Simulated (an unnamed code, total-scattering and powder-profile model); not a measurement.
## Local structure from G(r)

The sample is crystalline KRuCl3. Simulated PDF in the usual small-box form: Gaussian pair peaks weighted by bi bj/⟨b⟩² (atomic numbers for X-rays), the baseline −4πρ₀r, resolution damping and a Fourier cut at Qmax. Settings: X-ray weights (bi = Z), Uiso Ru 0.0061, K 0.0078, Cl 0.0091 Å², Qmax 25 Å⁻¹, Qdamp 0.03 Å⁻¹, Qbroad 0.017 Å⁻¹, δ₂ 2 Å², r up to 25.0 Å, spherical particle of diameter 24 Å.

r in Å, G in Å⁻²: 1.00 -0.5, 1.20 -0.6, 1.40 -0.7, 1.60 -0.8, 1.80 -0.9, 2.00 -1.0, 2.20 -0.8, 2.40 3.2, 2.60 0.3, 2.80 -1.2, 3.00 -1.3, 3.20 -0.9, 3.40 2.3, 3.60 0.6, 3.80 -1.5, 4.00 -1.3, 4.20 1.4, 4.40 -0.7, 4.60 -1.6, 4.80 0.9, 5.00 0.4, 5.20 -1.3, 5.40 2.8, 5.60 1.1, 5.80 -0.6, 6.00 1.6, 6.20 -1.1, 6.40 -2.1, 6.60 -1.9, 6.80 0.4, 7.00 1.1, 7.20 0.4, 7.40 1.6, 7.60 -0.4, 7.80 0.0, 8.00 0.2, 8.20 0.4, 8.40 -0.5, 8.60 -0.7, 8.80 0.3, 9.00 0.3, 9.20 0.9, 9.40 -1.6, 9.60 -1.8, 9.80 -0.9, 10.00 0.9, 10.20 0.8, 10.40 0.0, 10.60 0.0, 10.80 0.5, 11.00 1.3, 11.20 1.0, 11.40 -0.4, 11.60 -1.3, 11.80 -1.1, 12.00 0.7, 12.20 0.1, 12.40 0.6, 12.60 0.5, 12.80 -0.6, 13.00 -0.6, 13.20 1.0, 13.40 -0.1, 13.60 -1.1, 13.80 -0.6, 14.00 0.1, 14.20 0.0, 14.40 0.3, 14.60 0.6, 14.80 0.0, 15.00 -0.1, 15.20 -0.5, 15.40 -0.2, 15.60 0.8, 15.80 0.3, 16.00 -0.2, 16.20 0.1, 16.40 0.3, 16.60 -0.3, 16.80 -0.7, 17.00 -0.3, 17.20 0.1, 17.40 0.2, 17.60 0.1, 17.80 0.3, 18.00 0.0, 18.20 0.0, 18.40 0.1, 18.60 -0.1, 18.80 0.0, 19.00 -0.1, 19.20 0.0, 19.40 -0.2, 19.60 -0.1, 19.80 0.1, 20.00 0.0, 20.20 0.2, 20.40 0.0, 20.60 -0.1, 20.80 0.0, 21.00 0.0, 21.20 0.0, 21.40 0.0, 21.60 0.0, 21.80 0.0, 22.00 0.0, 22.20 0.0, 22.40 0.0, 22.60 0.0, 22.80 0.0

Q: Which pairs make the first peaks, at what distances and how many?

| maximum (Å) | G (Å⁻²) | heaviest pairs near it |
| --- | --- | --- |
| 2.44 | 3.6 | Ru–Cl 2.445 Å, 6 per Ru on average |
| 3.46 | 2.7 | K–Cl 3.458 Å, 12 per K on average; Cl–Cl 3.458 Å, 8 per Cl on average |
| 4.24 | 1.5 | Ru–K 4.235 Å, 8 per Ru on average |

Weights bi bj/⟨b⟩² an atom pair: Ru–Ru 3.72, Ru–K 1.61, Ru–Cl 1.44, K–K 0.69, K–Cl 0.62, Cl–Cl 0.56.

Some elements scatter nearly alike (K and Cl), so their split among the neighbours comes from the model, not from G(r).

Below the shortest distance G follows −4πρ₀r with ρ₀ = 0.0427 Å⁻³, a slope of -0.537 Å⁻³, scaled by the particle's shape factor. The cut at Qmax adds ripples of period 2π/Qmax = 0.25 Å.

The structure:

Space group Pm-3m (no. 221), a = 4.8907 Å.

| site | atom | x | y | z |
| --- | --- | --- | --- | --- |
| 1a | Ru | 0 | 0 | 0 |
| 1b | K | 1/2 | 1/2 | 1/2 |
| 3d | Cl | 1/2 | 0 | 0 |

A made-up structure: cell and coordinates come from a PBE relaxation of a made-up starting structure.

The run (unnamed code, cell relaxation, PBE, KRuCl3, 5 atoms, k-mesh 5×5×5, cutoff 420 eV) took 3.3 s on 4 threads of Arm Neoverse V2, shared host.

[A formula made up here can match a known compound.]
